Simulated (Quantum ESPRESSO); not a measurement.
**HfO2 (Fm-3m): a volume series of phonon spectra**

Which modes of HfO2 drive its thermal expansion?

Method: DFT PBE+D3(BJ), scalar-relativistic, plane waves, GBRV ultrasoft pseudopotentials, in Quantum ESPRESSO 7.5.

## 1. Starting point

The structure is cubic, space group Fm-3m (No. 225). Conventional cell: a = 5.115 Å, b = 5.115 Å, c = 5.115 Å, α = 90.00°, β = 90.00°, γ = 90.00°. Hf has 8 O at 2.21 Å nearest. Nearest to O lie 4 Hf at 2.21 Å. Farther neighbours and most contacts between anions are not listed.

## 2. Probe on a coarse mesh

A cheap single point shows whether the cell is a metal or an insulator and how far it is from rest; that sets the k-mesh and the occupations of what follows.

Input file probe.in:

```
&control
   calculation = 'scf'
   prefix = 'x'
   outdir = './tmp'
   pseudo_dir = './pseudo'
   tprnfor = .true.
   tstress = .true.
   verbosity = 'high'
/
&system
   ibrav = 0
   nat = 3
   ntyp = 2
   ecutwfc = 45.0
   ecutrho = 270.0
   occupations = 'smearing'
   smearing = 'gaussian'
   degauss = 0.01
   vdw_corr = 'grimme-d3'
   dftd3_version = 4
   dftd3_threebody = .false.
/
&electrons
   conv_thr = 1.0d-07
   mixing_beta = 0.7
   electron_maxstep = 100
/
ATOMIC_SPECIES
 Hf    178.4900  Hf.upf
 O      15.9990  O.upf
CELL_PARAMETERS angstrom
     0.000000000    2.557500000    2.557500000
     2.557500000    0.000000000    2.557500000
     2.557500000    2.557500000    0.000000000
ATOMIC_POSITIONS crystal
 Hf     0.000000000   0.000000000   0.000000000
 O      0.250000000   0.250000000   0.250000000
 O      0.750000000   0.750000000   0.750000000
K_POINTS automatic
 6 6 6 0 0 0
```

The run is started by

```console
$ OMP_NUM_THREADS=1 mpirun -n 8 pw.x -nk 8 -in probe.in > probe.out
```

Output:

```text
Program PWSCF v.7.5

     This program is part of the open-source Quantum ESPRESSO suite
     for quantum simulation of materials; please cite
         "P. Giannozzi et al., J. Phys.:Condens. Matter 21 395502 (2009);
         "P. Giannozzi et al., J. Phys.:Condens. Matter 29 465901 (2017);
         "P. Giannozzi et al., J. Chem. Phys. 152 154105 (2020);
     in publications or presentations arising from this work. More details at

     Message from routine setup:
     using ibrav=0 with symmetry is DISCOURAGED, use correct ibrav instead

     G-vector sticks info
     --------------------
     sticks:   dense  smooth     PW     G-vecs:    dense   smooth      PW
     Sum         859     583    187                16865     9257    1639

     Using Slab Decomposition

     bravais-lattice index     =            0
     lattice parameter (alat)  =       6.8349  a.u.
     unit-cell volume          =     225.7738 (a.u.)^3
     number of atoms/cell      =            3
     number of atomic types    =            2
     number of electrons       =        24.00
     number of Kohn-Sham states=           16
     kinetic-energy cutoff     =      45.0000  Ry
     charge density cutoff     =     270.0000  Ry
     scf convergence threshold =      1.0E-07
     mixing beta               =       0.7000
     number of iterations used =            8  plain     mixing
     Exchange-correlation= SLA  PW   PBE  PBE
                           (   1   4   3   4   0   0   0)

     celldm(1)=   6.834858  celldm(2)=   0.000000  celldm(3)=   0.000000
     celldm(4)=   0.000000  celldm(5)=   0.000000  celldm(6)=   0.000000

     crystal axes: (cart. coord. in units of alat)
               a(1) = (   0.000000   0.707107   0.707107 )
               a(2) = (   0.707107   0.000000   0.707107 )
               a(3) = (   0.707107   0.707107   0.000000 )

     reciprocal axes: (cart. coord. in units 2 pi/alat)
               b(1) = ( -0.707107  0.707107  0.707107 )
               b(2) = (  0.707107 -0.707107  0.707107 )
               b(3) = (  0.707107  0.707107 -0.707107 )

     PseudoPot. # 1 for Hf read from file:
     ./pseudo/Hf.upf
     Pseudo is Ultrasoft + core correction, Zval = 12.0
     Using radial grid of  921 points,  8 beta functions with:
                l(1) =   0
                l(2) =   0
                l(3) =   0
                l(4) =   1
                l(5) =   1
                l(6) =   2
                l(7) =   2
                l(8) =   3
     Q(r) pseudized with  6 coefficients,  rinner =    1.200   1.200   1.200
                                                       1.200   1.200   1.200
                                                       1.200

     PseudoPot. # 2 for O  read from file:
     ./pseudo/O.upf
     Pseudo is Ultrasoft + core correction, Zval =  6.0
     Using radial grid of  737 points,  5 beta functions with:
                l(1) =   0
                l(2) =   0
                l(3) =   1
                l(4) =   1
                l(5) =   2
     Q(r) pseudized with  8 coefficients,  rinner =    0.900   0.900   0.900
                                                       0.900   0.900

     atomic species   valence    mass     pseudopotential
     Hf               12.00   178.49000     Hf( 1.00)
     O                 6.00    15.99900     O ( 1.00)

     48 Sym. Ops., with inversion, found

                                    s                        frac. trans.

      isym =  1     identity

 cryst.   s( 1) = (     1          0          0      )
                  (     0          1          0      )
                  (     0          0          1      )

 cart.    s( 1) = (  1.0000000 -0.0000000  0.0000000 )
                  ( -0.0000000  1.0000000  0.0000000 )
                  ( -0.0000000  0.0000000  1.0000000 )

      isym =  2     180 deg rotation - cart. axis [0,0,1]

 cryst.   s( 2) = (     0          1         -1      )
                  (     1          0         -1      )
                  (     0          0         -1      )

 cart.    s( 2) = ( -1.0000000  0.0000000  0.0000000 )
                  (  0.0000000 -1.0000000  0.0000000 )
                  (  0.0000000 -0.0000000  1.0000000 )

      isym =  3     180 deg rotation - cart. axis [0,1,0]

 cryst.   s( 3) = (     0         -1          1      )
                  (     0         -1          0      )
                  (     1         -1          0      )

 cart.    s( 3) = ( -1.0000000 -0.0000000 -0.0000000 )
                  (  0.0000000  1.0000000 -0.0000000 )
                  (  0.0000000  0.0000000 -1.0000000 )

      isym =  4     180 deg rotation - cart. axis [1,0,0]

 cryst.   s( 4) = (    -1          0          0      )
                  (    -1          0          1      )
                  (    -1          1          0      )

 cart.    s( 4) = (  1.0000000  0.0000000 -0.0000000 )
                  ( -0.0000000 -1.0000000 -0.0000000 )
                  ( -0.0000000 -0.0000000 -1.0000000 )

      isym =  5     180 deg rotation - cart. axis [1,1,0]

 cryst.   s( 5) = (    -1          0          1      )
[...]
cart.    s( 5) = ( -0.0000000  1.0000000 -0.0000000 )
[...]
isym =  6     180 deg rotation - cart. axis [1,-1,0]

 cryst.   s( 6) = (     0         -1          0      )
[...]
cart.    s( 6) = (  0.0000000 -1.0000000 -0.0000000 )
[...]
isym =  7      90 deg rotation - cart. axis [0,0,-1]

 cryst.   s( 7) = (     0          1          0      )
[...]
cart.    s( 7) = (  0.0000000  1.0000000  0.0000000 )
[...]
isym =  8      90 deg rotation - cart. axis [0,0,1]

 cryst.   s( 8) = (     1          0         -1      )
[...]
cart.    s( 8) = ( -0.0000000 -1.0000000  0.0000000 )
[...]
isym =  9     180 deg rotation - cart. axis [1,0,1]

 cryst.   s( 9) = (    -1          1          0      )
[...]
cart.    s( 9) = (  0.0000000  0.0000000  1.0000000 )
[...]
isym = 10     180 deg rotation - cart. axis [-1,0,1]

 cryst.   s(10) = (     0          0         -1      )
[...]
cart.    s(10) = ( -0.0000000  0.0000000 -1.0000000 )
[...]
isym = 11      90 deg rotation - cart. axis [0,1,0]

 cryst.   s(11) = (     0          0          1      )
[...]
cart.    s(11) = ( -0.0000000 -0.0000000  1.0000000 )
[...]
isym = 12      90 deg rotation - cart. axis [0,-1,0]

[...]
1.0000   1.0000   1.0000   1.0000   1.0000   1.0000   1.0000   1.0000
     1.0000   1.0000   1.0000   1.0000   0.0000   0.0000   0.0000   0.0000

          k = 0.2357 0.0000-0.0000 (  1162 PWs)   bands (ev):

[...]
occupation numbers
[...]
k = 0.3536 0.1179-0.1179 (  1151 PWs)   bands (ev):

[...]
occupation numbers
[...]
k =-0.2357-0.4714 0.4714 (  1153 PWs)   bands (ev):

[...]
occupation numbers
[...]
k =-0.1179-0.3536 0.3536 (  1144 PWs)   bands (ev):

[...]
occupation numbers
[...]
k = 0.0000-0.2357 0.2357 (  1147 PWs)   bands (ev):

[...]
occupation numbers
[...]
k = 0.4714 0.0000-0.0000 (  1150 PWs)   bands (ev):

[...]
occupation numbers
[...]
k =-0.1179-0.5893 0.5893 (  1149 PWs)   bands (ev):

[...]
occupation numbers
[...]
k =-0.0000-0.4714 0.4714 (  1141 PWs)   bands (ev):

[...]
occupation numbers
[...]
k =-0.7071 0.0000 0.0000 (  1162 PWs)   bands (ev):

[...]
occupation numbers
[...]
k =-0.2357-0.4714 0.7071 (  1151 PWs)   bands (ev):

[...]
occupation numbers
[...]
k =-0.1179-0.3536 0.5893 (  1152 PWs)   bands (ev):

   -49.1796 -17.9803 -17.8874 -17.7652  -4.8177  -4.5631   7.1922   7.2341
     8.9825   9.6834  10.8219  11.2672  16.6341  17.0587  18.8899  19.4664

     occupation numbers
     1.0000   1.0000   1.0000   1.0000   1.0000   1.0000   1.0000   1.0000
     1.0000   1.0000   1.0000   1.0000   0.0000   0.0000   0.0000   0.0000

          k =-0.7071 0.2357 0.0000 (  1154 PWs)   bands (ev):

   -49.1786 -18.0145 -17.8655 -17.7902  -4.7330  -4.5619   6.3076   7.7302
     9.0581  10.0142  10.6391  11.8750  16.4371  17.2903  18.6623  19.3317

     occupation numbers
     1.0000   1.0000   1.0000   1.0000   1.0000   1.0000   1.0000   1.0000
     1.0000   1.0000   1.0000   1.0000   0.0000   0.0000   0.0000   0.0000

     the Fermi energy is    14.2691 ev

!    total energy              =    -224.08118378 Ry
     estimated scf accuracy    <       0.00000007 Ry
     smearing contrib. (-TS)   =      -0.00000000 Ry
     internal energy E=F+TS    =    -224.08118378 Ry

     The total energy is F=E-TS. E is the sum of the following terms:
     one-electron contribution =     -27.12981412 Ry
     hartree contribution      =      28.07460116 Ry
     xc contribution           =     -90.50788161 Ry
     ewald contribution        =    -134.46672623 Ry
     DFT-D3 Dispersion         =      -0.05136299 Ry

     convergence has been achieved in   8 iterations

     negative rho (up, down):  1.173E-01 0.000E+00

     Forces acting on atoms (cartesian axes, Ry/au):

     atom    1 type  1   force =     0.00000000   -0.00000000    0.00000000
     atom    2 type  2   force =     0.00000000   -0.00000000   -0.00000000
     atom    3 type  2   force =     0.00000000    0.00000000   -0.00000000
     The non-local contrib.  to forces
     atom    1 type  1   force =     0.00000000   -0.00000000   -0.00000000
     atom    2 type  2   force =     0.00000000   -0.00000000   -0.00000000
     atom    3 type  2   force =    -0.00000000    0.00000000    0.00000000
     The ionic contribution  to forces
     atom    1 type  1   force =    -0.00000000   -0.00000000   -0.00000000
     atom    2 type  2   force =    -0.00000000   -0.00000000   -0.00000000
     atom    3 type  2   force =     0.00000000    0.00000000   -0.00000000
     The local contribution  to forces
     atom    1 type  1   force =     0.00000000   -0.00000000   -0.00000000
     atom    2 type  2   force =     0.00000000    0.00000000    0.00000000
     atom    3 type  2   force =     0.00000000    0.00000000    0.00000000
     The core correction contribution to forces
     atom    1 type  1   force =    -0.00000000   -0.00000000    0.00000000
     atom    2 type  2   force =    -0.00000000   -0.00000000    0.00000000
     atom    3 type  2   force =    -0.00000000   -0.00000000    0.00000000
     The Hubbard contrib.    to forces
     atom    1 type  1   force =     0.00000000    0.00000000    0.00000000
     atom    2 type  2   force =     0.00000000    0.00000000    0.00000000
     atom    3 type  2   force =     0.00000000    0.00000000    0.00000000
     The SCF correction term to forces
     atom    1 type  1   force =     0.00000000   -0.00000000   -0.00000000
     atom    2 type  2   force =    -0.00000000   -0.00000000    0.00000000
     atom    3 type  2   force =     0.00000000   -0.00000000   -0.00000000

     DFT-D3 dispersion contribution to forces:
     atom    1 type  1   force =    -0.00000000    0.00000000    0.00000000
     atom    2 type  2   force =    -0.00000000   -0.00000000   -0.00000000
     atom    3 type  2   force =     0.00000000    0.00000000    0.00000000

     Total force =     0.000000     Total SCF correction =     0.000000

     DFT-D3 dispersion Force =     0.000000

     Computing stress (Cartesian axis) and pressure

     negative rho (up, down):  1.173E-01 0.000E+00
          total   stress  (Ry/bohr**3)                   (kbar)     P=      -80.99
  -0.00055055   0.00000000  -0.00000000          -80.99        0.00       -0.00
   0.00000000  -0.00055055  -0.00000000            0.00      -80.99       -0.00
  -0.00000000  -0.00000000  -0.00055055           -0.00       -0.00      -80.99

     kinetic stress (kbar)  28133.51      0.00     -0.00
                               -0.00  28133.51     -0.00
                               -0.00     -0.00  28133.51

     local   stress (kbar)  10942.75     -0.00      0.00
                               -0.00  10942.75      0.00
                                0.00      0.00  10942.75

     nonloc. stress (kbar)  -7843.10      0.00     -0.00
                                0.00  -7843.10     -0.00
                               -0.00     -0.00  -7843.10

     hartree stress (kbar)   6097.43      0.00      0.00
                                0.00   6097.43      0.00
                                0.00      0.00   6097.43

     exc-cor stress (kbar)  33973.15     -0.00      0.00
                               -0.00  33973.15      0.00
                                0.00      0.00  33973.15

     corecor stress (kbar) -42145.10     -0.00      0.00
                               -0.00 -42145.10      0.00
                                0.00      0.00 -42145.10

     ewald   stress (kbar) -29204.36      0.00      0.00
                                0.00 -29204.36      0.00
                                0.00      0.00 -29204.36

     hubbard stress (kbar)      0.00      0.00      0.00
                                0.00      0.00      0.00
[...]
DFT-D   stress (kbar)    -35.26      0.00      0.00
[...]
XDM     stress (kbar)      0.00      0.00      0.00
[...]
dft-nl  stress (kbar)      0.00      0.00      0.00
                                0.00      0.00      0.00
                                0.00      0.00      0.00

     TS-vdW  stress (kbar)      0.00      0.00      0.00
                                0.00      0.00      0.00
                                0.00      0.00      0.00

     MDB     stress (kbar)      0.00      0.00      0.00
                                0.00      0.00      0.00
                                0.00      0.00      0.00

     3D-RISM stress (kbar)      0.00      0.00      0.00
                                0.00      0.00      0.00
                                0.00      0.00      0.00

     Writing all to output data dir ./tmp/x.save/ :
     XML data file, charge density, pseudopotentials, collected wavefunctions

   JOB DONE.
```

Run time: 2.4 s. Hardware: 8 MPI ranks of Arm Neoverse V1, shared host; 18 s of CPU time.

A gap read on the k-mesh alone can miss the band edges.

This step gave:

| Item | Value |
| --- | --- |
| volume per atom | 11.15 Å³ |
| pressure | -8.099 GPa |
| gap on the k-mesh | 3.769 eV |

The start is under -8.1 GPa at this level and looks like an insulator or semiconductor on this mesh.

[end of part 1 of 8]

[Logs are printed without paths, hosts, clocks, repeated set-up lines and the standing remarks that a program may print on its own settings, such as how far it seeks lower states.]

[Hosts, paths, dates, database ids (printed as entryN), source tags and the programs' standing remarks are cut or masked in the printed files.]

[A step with changed settings may run another functional than the one named; its input shows which.]

[Of the runs on displaced cells, only some may be shown.]
